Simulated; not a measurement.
# Current across vacuum gaps: Re(0001) / 4.75 Å vacuum / Re(0001) and others

Aim: how fast does the conductance fall with the vacuum gap, starting from Re(0001) / 4.75 Å vacuum / Re(0001)?

Main program and level: unnamed code; plane-wave DFT, PBEsol, PAW files; density and current solved under bias between two reservoirs (Landauer), atoms on ideal sites; PAW set soft_1.

## Step 1: Set-up

The cell holds 22 atoms: 22 Re. Cell: a = 2.761 Å, b = 2.761 Å, c = 63.332 Å, α = 90.0°, β = 90.0°, γ = 120.0°. It derives from Re. Regions: left lead, 11 atoms (11 Re); right lead, 11 atoms (11 Re). Vacuum lies along c.

## Step 2: The sweep at 4.75 Å

The density is solved on a 8×8 mesh with one point along the slab's normal, since vacuum closes the cell; the transmission takes a finer 24×24 mesh, because tunnelling weighs small parts of the zone. The current is taken at 300 K, and the energy step of 0.036 eV resolves that Fermi function; the density is filled with the wider smearing of 0.1 eV, which the coarser mesh needs. The outer part of each lead acts as a reservoir.

File input.yaml:

```yaml
crystal:
  lattice:
    - [2.7608, 0.0, 0.0]
    - [-1.3804, 2.3909229348, 0.0]
    - [0.0, 0.0, 63.332]
  atoms:
    - { symbol: Re, position: [0.3333333333, 0.6666666667, 0.1105286427] }
    - { symbol: Re, position: [0.6666666667, 0.3333333333, 0.1457256995] }
    - { symbol: Re, position: [0.3333333333, 0.6666666667, 0.1809227563] }
    - { symbol: Re, position: [0.6666666667, 0.3333333333, 0.216119813] }
    - { symbol: Re, position: [0.3333333333, 0.6666666667, 0.2513168698] }
    - { symbol: Re, position: [0.6666666667, 0.3333333333, 0.2865139266] }
    - { symbol: Re, position: [0.3333333333, 0.6666666667, 0.3217109834] }
    - { symbol: Re, position: [0.6666666667, 0.3333333333, 0.3569080402] }
    - { symbol: Re, position: [0.3333333333, 0.6666666667, 0.3921050969] }
    - { symbol: Re, position: [0.6666666667, 0.3333333333, 0.4273021537] }
    - { symbol: Re, position: [0.3333333333, 0.6666666667, 0.4624992105] }
    - { symbol: Re, position: [0.3333333333, 0.6666666667, 0.5375007895] }
    - { symbol: Re, position: [0.6666666667, 0.3333333333, 0.5726978463] }
    - { symbol: Re, position: [0.3333333333, 0.6666666667, 0.6078949031] }
    - { symbol: Re, position: [0.6666666667, 0.3333333333, 0.6430919598] }
    - { symbol: Re, position: [0.3333333333, 0.6666666667, 0.6782890166] }
    - { symbol: Re, position: [0.6666666667, 0.3333333333, 0.7134860734] }
    - { symbol: Re, position: [0.3333333333, 0.6666666667, 0.7486831302] }
    - { symbol: Re, position: [0.6666666667, 0.3333333333, 0.783880187] }
    - { symbol: Re, position: [0.3333333333, 0.6666666667, 0.8190772437] }
    - { symbol: Re, position: [0.6666666667, 0.3333333333, 0.8542743005] }
    - { symbol: Re, position: [0.3333333333, 0.6666666667, 0.8894713573] }
kpoints:
  mp_grid: { grid: [8, 8, 1] }
hamiltonian:
  xc: pbesol
  pseudopotentials: { kind: paw, paw: { folder: soft_1 }, xc_functional: pbe }
scf:
  occupations: { method: fermi_dirac, width: 0.1 }
  max_iter: 80
output:
  current_voltage:
    leads: [[4, 6], [15, 17]]
    bias: [0.6]
    kmesh: [24, 24]
    de: 0.036
    electrode_ends: [10, 11]
  write_potential: true
  write_density: true
  volumetric_format: npy
  elf: true
```

On the command line:

```
> dft run input.yaml --threads 4 --pin off --max-ram 15360MiB --backend cpu --events-out ev --progress --plain --runs-dir out
```

Numbers of over 12 decimals in the logs are rounded to 6 here.

Output:

```text
Engine: dft, aarch64-unknown-linux-gnu
Pseudopotentials: kind: paw
Pseudopotential: Re, paw, valence charge 15, recommended cutoff 420 eV (normal), soft_1/Re.paw
Functional definition: PBEsol
  exchange = pbesol_x
  correlation = pbesol_c
Crystal: 22 atoms, lattice volume = 418.046 Å³
Basis set: ecut = 420 eV, 8149 PW (Γ)
Bands: 198, of which v1, the nominal top of the filled ones, is band 165 counted from 1 (164 counted from 0)
Symmetry: 12 space group operations
Space group: P-6m2 (ITA 187), of the structure as read, at distance tolerance 7.5e-5 Å
k-points: 10 of 64 (time reversal used)
Non-local potential: Re, projectors of the file, l = 0: 3, l = 1: 2, l = 2: 2, l = 3: 1
PAW form: soft (Blöchl's): semilocal exchange-correlation on the pseudo side does not see the compensation charge
PAW frozen core: Re, regenerated for the run's functional, and the local potential with it (the file was generated under x = pbe(κ = 0.804, μ = 0.219515), c = pbe(β = 0.066725))
PAW one-centre angular grid: Re, 590 points (default); XC on 64 Gauss nodes
Initial density: superposition of atomic densities (neutral atoms: chi_scale 0, normalization atom)
Initial wavefunctions: pseudopotential atomic-orbital guess
Functional: x = pbesol(κ = 0.804, μ = 0.123457), c = pbesol(β = 0.046)
SCF iter   1: F=—  HF=-236246.754061 eV  |F-HF|=—  |Δ(HF+E_count)|=         —  Δρ=6.04e-2  dr2=2.27e2  ethr=3.10e-3  ⟨swp⟩=7.5  Hψ=8298  notcnv=0  defer=4
preconditioner: auto → LDOS  [metal: Δε(μ)=0.089 eV  Ē_g=5.644 eV  σ=0.100 eV  W_gap=0.22  n_scr=52 (ndim 8)  ℏωp=22.5 eV  f_vac=0.186  D(μ)=13.38/eV (n_scr^D=48)  β→1.0]
SCF iter   2: F=—  HF=-236243.238438 eV  |F-HF|=—  |Δ(HF+E_count)|=    3.52e0  Δρ=4.38e-2  dr2=1.28e2  ethr=3.10e-3  ⟨swp⟩=3.5  Hψ=4885  notcnv=0  defer=68
SCF iter   3: F=—  HF=-236239.200933 eV  |F-HF|=—  |Δ(HF+E_count)|=    4.04e0  Δρ=7.10e-3  dr2=2.14e0  ethr=3.10e-3  ⟨swp⟩=3.5  Hψ=4063  notcnv=0  defer=68
SCF iter   4: F=—  HF=-236239.110536 eV  |F-HF|=—  |Δ(HF+E_count)|=   9.04e-2  Δρ=2.58e-3  dr2=3.37e-1  ethr=6.50e-4  ⟨swp⟩=2.2  Hψ=3049  notcnv=0  defer=66
SCF iter   5: F=—  HF=-236239.101042 eV  |F-HF|=—  |Δ(HF+E_count)|=   9.49e-3  Δρ=1.19e-3  dr2=5.37e-2  ethr=1.02e-4  ⟨swp⟩=2.1  Hψ=2574  notcnv=0  defer=66
SCF iter   6: F=—  HF=-236239.099151 eV  |F-HF|=—  |Δ(HF+E_count)|=   1.89e-3  Δρ=3.67e-4  dr2=2.88e-3  ethr=1.63e-5  ⟨swp⟩=2.0  Hψ=2648  notcnv=0  defer=66
SCF iter   7: F=—  HF=-236239.098946 eV  |F-HF|=—  |Δ(HF+E_count)|=   2.05e-4  Δρ=1.60e-4  dr2=6.37e-4  ethr=8.72e-7  ⟨swp⟩=2.8  Hψ=3372  notcnv=0  defer=66
SCF iter   8: F=—  HF=-236239.098983 eV  |F-HF|=—  |Δ(HF+E_count)|=   3.76e-5  Δρ=6.46e-5  dr2=7.51e-5  ethr=1.93e-7  ⟨swp⟩=2.0  Hψ=2522  notcnv=0  defer=66
SCF iter   9: F=—  HF=-236239.100121 eV  |F-HF|=—  |Δ(HF+E_count)|=   1.14e-3  Δρ=1.96e-5  dr2=4.58e-6  ethr=2.28e-8  ⟨swp⟩=2.3  Hψ=2912  notcnv=0  defer=66
SCF iter  10: F=—  HF=-236239.100121 eV  |F-HF|=—  |Δ(HF+E_count)|=   3.71e-7  Δρ=6.18e-6  dr2=7.85e-7  ethr=1.39e-9  ⟨swp⟩=3.0  Hψ=3767  notcnv=0  defer=66
SCF iter  11: F=-236239.100121 eV  HF=-236239.100121 eV  |F-HF|=1.02e-8  |Δ(HF+E_count)|=   4.69e-9  Δρ=2.23e-6  dr2=3.80e-8  ethr=3.03e-11  ⟨swp⟩=7.7  Hψ=7186  notcnv=0
SCF 1 converged in 11 iterations: F = -236239.100121 eV  dr2 = 3.80e-8
  greatest PAW one-centre occupation: 0.999 electrons in one spin orbital (limit 2), on the Re atom at site 15 (counted from 0), in its partial waves of l = 0
bias +0 V, iteration  1: dr2 2.28e-1 eV, mean Fermi level 17.4255 eV
bias +0 V, iteration  2: dr2 2.07e-3 eV, mean Fermi level 17.4246 eV
bias +0 V, iteration  3: dr2 9.43e-4 eV, mean Fermi level 17.4257 eV
bias +0 V, iteration  4: dr2 4.40e-5 eV, mean Fermi level 17.4260 eV
bias +0 V, iteration  5: dr2 2.59e-6 eV, mean Fermi level 17.4264 eV
bias +0 V, iteration  6: dr2 1.77e-7 eV, mean Fermi level 17.4266 eV
bias +0 V, iteration  7: dr2 2.22e-8 eV, mean Fermi level 17.4266 eV
bias +0.6 V, iteration  1: dr2 6.70e2 eV, mean Fermi level 17.4431 eV
bias +0.6 V, iteration  2: dr2 1.10e2 eV, mean Fermi level 17.4222 eV
bias +0.6 V, iteration  3: dr2 2.88e0 eV, mean Fermi level 17.4279 eV
bias +0.6 V, iteration  4: dr2 4.43e-2 eV, mean Fermi level 17.4277 eV
bias +0.6 V, iteration  5: dr2 1.88e-3 eV, mean Fermi level 17.4281 eV
bias +0.6 V, iteration  6: dr2 1.64e-4 eV, mean Fermi level 17.4280 eV
bias +0.6 V, iteration  7: dr2 6.58e-5 eV, mean Fermi level 17.4280 eV
bias +0.6 V, iteration  8: dr2 2.99e-6 eV, mean Fermi level 17.4280 eV
bias +0.6 V, iteration  9: dr2 3.19e-7 eV, mean Fermi level 17.4280 eV
bias +0.6 V, iteration 10: dr2 3.83e-8 eV, mean Fermi level 17.4280 eV
transmission: 268 of 2562 steps passed
transmission: 520 of 2562 steps passed
[...]
transmission: 2562 of 2562 steps passed
WARN: The output density's exchange-correlation potential varies sharply where the density is thin. Do not read a vacuum level from v_tot or v_xc, or from such a field of the output density. On a cell that repeats whose density bears no net charge and no dipole along the vacuum's axis use v_es (v_loc + v_h of the components); under efield.dipole_correction with no amplitude use v_es + v_field, which holds any externa [...]
SCF converged after 11 iterations
Free energy (F): -236239.100121 eV
Harris-Foulkes:  -236239.100121 eV  (|F-HF|=1.02e-8)
Internal energy: -236238.412388 eV  (E = F + TS)
E sigma→0 (E₀):  -236238.756255 eV
Entropy (-TS):   -0.687733 eV (-31.261 meV/atom)
Fermi energy:    17.418618 eV
--- Per-component energies (eV) ---
  E_band       = -3739.403639
  E_kinetic    = 11487.751910
  E_local      = -473270.501794  (includes V_loc(G=0)·N_el)
  E_nonlocal   = 1820.234670
  E_hartree    = 232985.492039
  E_xc         = -7783.572515
  E_vxc        = -6367.660054  (∫ρ·V_xc dr)
  E_paw        = -188672.011110  (= ΣΔE_a)
  E_vpaw       = -3380.158222  (= ΣTr[D̂ρ^β])
  E_aug_tail   = 0.001097  (compensation charges beyond the density's cutoff)
  E_ewald      = 187189.060130
  E_core_change = 5.133185  (= ΣΔE_core)
  E_smearing   = -0.687733  (= −TS)
  E_closure    = -0.000000  (closes the sum)
  Σ components = -236239.100121   (vs F -236239.100121, Δ=0.00e0)
--- Band table (eV; the first three rows and the last of 10) ---
  k-point 0: bands = [... 161 lower, 16.3396, 16.3396, 16.4858, 16.4858, 16.4860, 16.4860, 16.5832, 16.6234, ... 29 higher]
  k-point 1: bands = [... 161 lower, 16.4772, 16.4773, 16.5326, 16.5907, 16.6337, 16.6339, 16.6577, 16.7091, ... 29 higher]
  k-point 2: bands = [... 161 lower, 16.7681, 17.0214, 17.0218, 17.2997, 17.3003, 17.5899, 17.5964, 17.5969, ... 29 higher]
  k-point 9: bands = [... 161 lower, 17.2732, 17.3671, 17.3701, 17.5690, 17.5732, 17.9460, 17.9530, 18.5367, ... 29 higher]
--- Current–voltage curve ---
  leads      : [4, 6] from 7.00 to 29.29 and [15, 17] from 34.04 to 56.33 Å, reservoirs outside 21.19 and 42.15
  electrodes : end at 29.29 and 34.04 Å
  density    : 293 bands, filled at a thermal energy of 1.000e-1 eV; current at 300 K
  bias (V)   current (A)   every other point   every other energy   edges, levels   drop (V)   electrons moved   misfit (meV)   iterations
        +0      0.0000e0            0.0000e0             0.0000e0        0.0000e0     +0.000            0.00e0          102.8   7
      +0.6     3.9241e-6           3.4412e-6            3.9330e-6       7.3449e-8     +0.549           5.03e-3          116.8   10
  At 0 V the conductance is 9.5595e-6 S, 1.4482e14 S/m².
```

Wall time 6 min (4 threads of Arm Neoverse V2, shared host); peak memory 3.2 GiB; 19 min of CPU time.

Numbers from this step:

```
free energy                               : -236239.1001 eV
energy at zero smearing                   : -236238.7563 eV
Fermi energy                              : 17.42 eV
conductance at 0 V                        : 1.45e14 S/m²
conductance at 0 V per cell               : 0.1234 G₀
current at 0.6 V                          : 3.92e-6 A
voltage drop at 0.6 V                     : 0.5492 V
cell area                                 : 6.601 Å²
I/V at the lowest positive bias, per cell : 0.08441 G₀
```

Cell area 6.601 Å². Table of current through one cell, I by bias:

| bias (V) | current through one cell, I (μA) |
| --- | --- |
| 0.000 | 0 |
| 0.600 | 3.92 |

Curves for up to five of the biases; the window between the two Fermi levels is ±V/2. Transmission per spin, zone mean against energy, zero at the mean Fermi level; read off at these points:

| energy (eV) | 0 V | 0.6 V |
| --- | --- | --- |
| -0.576 | - | 0.0834 |
| -0.504 | - | 0.0668 |
| -0.468 | - | 0.0707 |
| -0.396 | - | 0.0513 |
| -0.360 | - | 0.0610 |
| -0.288 | 0.142 | 0.0560 |
| -0.252 | 0.114 | 0.0767 |
| -0.180 | 0.0976 | 0.132 |
| -0.144 | 0.0853 | 0.110 |
| -0.072 | 0.120 | 0.0892 |
| -0.036 | 0.125 | 0.0759 |
| 0.000 | 0.117 | 0.0820 |
| 0.036 | 0.118 | 0.0877 |
| 0.072 | 0.160 | 0.0942 |
| 0.144 | 0.135 | 0.0678 |
| 0.180 | 0.148 | 0.0681 |
| 0.252 | 0.153 | 0.0543 |
| 0.288 | 0.203 | 0.0700 |
| 0.360 | - | 0.0846 |
| 0.396 | - | 0.0877 |
| 0.468 | - | 0.0947 |
| 0.504 | - | 0.0965 |
| 0.576 | - | 0.0988 |

The open channels of the leads at 0 V, zone mean by energy, zero at the Fermi level:

| energy (eV) | channels left | channels right |
| --- | --- | --- |
| -0.288 | 1.42 | 1.42 |
| -0.252 | 1.37 | 1.37 |
| -0.216 | 1.40 | 1.40 |
| -0.180 | 1.44 | 1.44 |
| -0.144 | 1.36 | 1.36 |
| -0.108 | 1.32 | 1.32 |
| -0.072 | 1.31 | 1.31 |
| -0.036 | 1.28 | 1.28 |
| 0.000 | 1.26 | 1.26 |
| 0.036 | 1.27 | 1.27 |
| 0.072 | 1.33 | 1.33 |
| 0.108 | 1.27 | 1.27 |
| 0.144 | 1.29 | 1.29 |
| 0.180 | 1.25 | 1.25 |
| 0.216 | 1.33 | 1.33 |
| 0.252 | 1.34 | 1.34 |
| 0.288 | 1.34 | 1.34 |

Hartree potential energy less that at 0 V, planar mean, 0.6 V against z:

z (Å), Hartree potential energy less that at 0 V, planar mean, 0.6 V (eV) and a bar from the least value:
```
        0      0.000 ###############
        2      0.117 #####################
        4      0.233 ###########################
        6      0.303 ##############################
        8      0.301 ##############################
       10      0.301 ##############################
       12      0.300 ##############################
       14      0.299 ##############################
       16      0.295 ##############################
       18      0.288 #############################
       20      0.284 #############################
       22      0.268 ############################
       24      0.270 ############################
       26      0.255 ############################
       28      0.253 ###########################
       30      0.240 ###########################
       32     -0.106 ##########
       34     -0.214 ####
       36     -0.252 ##
       38     -0.263 ##
       40     -0.266 ##
       42     -0.273 #
       44     -0.283 #
       46     -0.285 #
       48     -0.293 
       50     -0.296 
       52     -0.298 
       54     -0.298 
       56     -0.298 
       58     -0.290 
       60     -0.194 #####
       62     -0.078 ###########
```

Valence density in the ca plane at fractional y = 0.667, with atoms of Re within 0.2 Å of it. It is the smooth field of the valence electrons, not physical close to the nuclei.

Ten even steps from '0' (0.0 e/Å³) to '9' (6.9 e/Å³), each cell a mean:
```
21000000000121000000000122100000000000000000
21000000000121000000000122100000000000000000
11000121000111000111000011000111100000000000
00001464100000001365200000000256300000000000
00003898300000002799410000001599610000000000
00003898300000002799410000001599610000000000
00001575200000001466200000001366300000000000
10000121000011000121100011000122100000000000
```
Columns run along c (16.0 Å, from fractional 0.72 to 0.97 of the cell), rows up along a (2.8 Å). Atoms in or near the plane, at fractional coordinates: Re at (0.75, 0.33), Re at (0.82, 0.33), Re at (0.89, 0.33).

Electrostatic potential energy in the ca plane at fractional y = 0.667, with atoms of Re within 0.2 Å of it. With pseudopotentials it is smooth inside the atoms' cores, unlike the true potential.

Ten even steps from '0' (-57 eV) to '9' (23 eV), each cell a mean:
```
56899888998656899888998755789988999999999999
56899888998656799888998755789988999999999999
67898666898767898766898867898766789999999999
88986313689888997312589888898421479999999999
99984000489999985100279999996200168999999999
99984000489999985100279999996200168999999999
88986212689888987312489988997411379999999999
78898656898777898656789877898755789999999999
```
Columns run along c (16.0 Å, from fractional 0.72 to 0.97 of the cell; values clipped at the 3rd and 97th percentile), rows up along a (2.8 Å). Atoms in or near the plane, at fractional coordinates: Re at (0.75, 0.33), Re at (0.82, 0.33), Re at (0.89, 0.33).

ELF in the ca plane at fractional y = 0.667, with atoms of Re within 0.2 Å of it. It is the smooth field of the valence electrons, not physical close to the nuclei.

Values, 5 rows by 16 columns, each cell a mean:
```
0.35 0.34 0.33 0.31 0.40 0.29 0.34 0.35 0.31 0.33 0.33 0.36 0.38 0.14 0.02 0.00
0.31 0.32 0.37 0.31 0.32 0.31 0.35 0.33 0.31 0.31 0.33 0.38 0.26 0.11 0.02 0.00
0.36 0.42 0.65 0.37 0.33 0.36 0.60 0.48 0.37 0.35 0.46 0.65 0.20 0.06 0.01 0.00
0.39 0.45 0.63 0.38 0.37 0.36 0.60 0.51 0.39 0.38 0.48 0.64 0.21 0.05 0.01 0.00
0.29 0.34 0.47 0.32 0.28 0.33 0.43 0.36 0.31 0.29 0.36 0.47 0.21 0.09 0.01 0.00
```
Columns run along c (16.0 Å, from fractional 0.72 to 0.97 of the cell), rows up along a (2.8 Å). Atoms in or near the plane, at fractional coordinates: Re at (0.75, 0.33), Re at (0.82, 0.33), Re at (0.89, 0.33).

I/V at 0.6 V is 0.08441 G0 per cell. The conductance at 0 V is 1.5 times that: the 0 V transmission averaged over ±0.3 eV is 0.13; the step from there to 0.084 is the change of the transmission under bias.

By hand: at 0.6 V the transmission averages 0.0835 per spin between −V/2 and V/2, so I ≈ G0 T V = 7.748×10⁻⁵ S × 0.0835 × 0.6 V = 3.9e-6 A, against 3.9e-6 A from the program's sum.

## Step 3: The sweep at 6.5 Å, gap 6.5 A, plane to plane

The electrodes are moved to 6.5 Å; the physical settings stay.

The cell differs from the one that the last finished run ended in (c 63.332 → 65.082 Å).

File input.yaml:

```yaml
crystal:
  lattice:
    - [2.7608, 0.0, 0.0]
    - [-1.3804, 2.3909229348, 0.0]
    - [0.0, 0.0, 65.082]
  atoms:
    - { symbol: Re, position: [0.3333333333, 0.6666666667, 0.1075566209] }
    - { symbol: Re, position: [0.6666666667, 0.3333333333, 0.1418072585] }
    - { symbol: Re, position: [0.3333333333, 0.6666666667, 0.1760578962] }
    - { symbol: Re, position: [0.6666666667, 0.3333333333, 0.2103085338] }
    - { symbol: Re, position: [0.3333333333, 0.6666666667, 0.2445591715] }
    - { symbol: Re, position: [0.6666666667, 0.3333333333, 0.2788098092] }
    - { symbol: Re, position: [0.3333333333, 0.6666666667, 0.3130604468] }
    - { symbol: Re, position: [0.6666666667, 0.3333333333, 0.3473110845] }
    - { symbol: Re, position: [0.3333333333, 0.6666666667, 0.3815617221] }
    - { symbol: Re, position: [0.6666666667, 0.3333333333, 0.4158123598] }
    - { symbol: Re, position: [0.3333333333, 0.6666666667, 0.4500629974] }
    - { symbol: Re, position: [0.3333333333, 0.6666666667, 0.5499370026] }
    - { symbol: Re, position: [0.6666666667, 0.3333333333, 0.5841876402] }
    - { symbol: Re, position: [0.3333333333, 0.6666666667, 0.6184382779] }
    - { symbol: Re, position: [0.6666666667, 0.3333333333, 0.6526889155] }
    - { symbol: Re, position: [0.3333333333, 0.6666666667, 0.6869395532] }
    - { symbol: Re, position: [0.6666666667, 0.3333333333, 0.7211901908] }
    - { symbol: Re, position: [0.3333333333, 0.6666666667, 0.7554408285] }
    - { symbol: Re, position: [0.6666666667, 0.3333333333, 0.7896914662] }
    - { symbol: Re, position: [0.3333333333, 0.6666666667, 0.8239421038] }
    - { symbol: Re, position: [0.6666666667, 0.3333333333, 0.8581927415] }
    - { symbol: Re, position: [0.3333333333, 0.6666666667, 0.8924433791] }
kpoints:
  mp_grid: { grid: [8, 8, 1] }
hamiltonian:
  xc: pbesol
  pseudopotentials: { kind: paw, paw: { folder: soft_1 }, xc_functional: pbe }
scf:
  occupations: { method: fermi_dirac, width: 0.1 }
  max_iter: 80
output:
  current_voltage:
    leads: [[4, 6], [15, 17]]
    bias: [0.6]
    kmesh: [24, 24]
    de: 0.036
    electrode_ends: [10, 11]
  write_potential: true
  write_density: true
  volumetric_format: npy
```

Output:

```text
[...]
Crystal: 22 atoms, lattice volume = 429.597 Å³
Basis set: ecut = 420 eV, 8383 PW (Γ)
Bands: 198, of which v1, the nominal top of the filled ones, is band 165 counted from 1 (164 counted from 0)
Symmetry: 12 space group operations
[...]
k-points: 10 of 64 (time reversal used)
[...]
k-point 2: bands = [... 161 lower, 16.1637, 16.4176, 16.4176, 16.6963, 16.6963, 16.9929, 16.9929, 17.1571, ... 29 higher]
  k-point 9: bands = [... 161 lower, 16.6684, 16.7646, 16.7647, 16.9673, 16.9675, 17.3461, 17.3465, 17.9394, ... 29 higher]
--- Current–voltage curve ---
[...]
electrodes : end at 29.29 and 35.79 Å
  density    : 296 bands, filled at a thermal energy of 1.000e-1 eV; current at 300 K
[...]
At 0 V the conductance is 7.6759e-7 S, 1.1629e13 S/m².
[key lines of the parts left out:]
SCF converged after 11 iterations
Free energy (F): -236239.015211 eV
Fermi energy:    16.814607 eV
```

The job ended after 6.2 min (4 threads; peak memory 3.1 GiB).

This step gave:

```yaml
free_energy: -236239.0152 eV
energy_at_zero_smearing: -236238.6743 eV
fermi_energy: 16.81 eV
conductance_at_0_v: 1.16e13 S/m²
conductance_at_0_v_per_cell: 0.009907 G₀
current_at_0p6_v: 3.00e-7 A
voltage_drop_at_0p6_v: 0.5945 V
i_v_at_the_lowest_positive_bias_per_cell: 0.006443 G₀
```

Cell area 6.601 Å². Table of current through one cell, I by bias:

| bias (V) | current through one cell, I (nA) |
| --- | --- |
| 0.000 | 0 |
| 0.600 | 300 |

I/V at 0.6 V is 0.006443 G0 per cell, against 0.08441 at 4.75 Å. The conductance at 0 V is 1.5 times that: the 0 V transmission averaged over ±0.3 eV is 0.016; the step from there to 0.0064 is the change of the transmission under bias.

[end of part 1 of 2]

[Logs are printed without paths, hosts, clocks, repeated set-up lines and the standing remarks that a program may print on its own settings, such as how far it seeks lower states.]

[Hosts, paths, dates, database ids (printed as entryN), source tags and the programs' standing remarks are cut or masked in the printed files.]
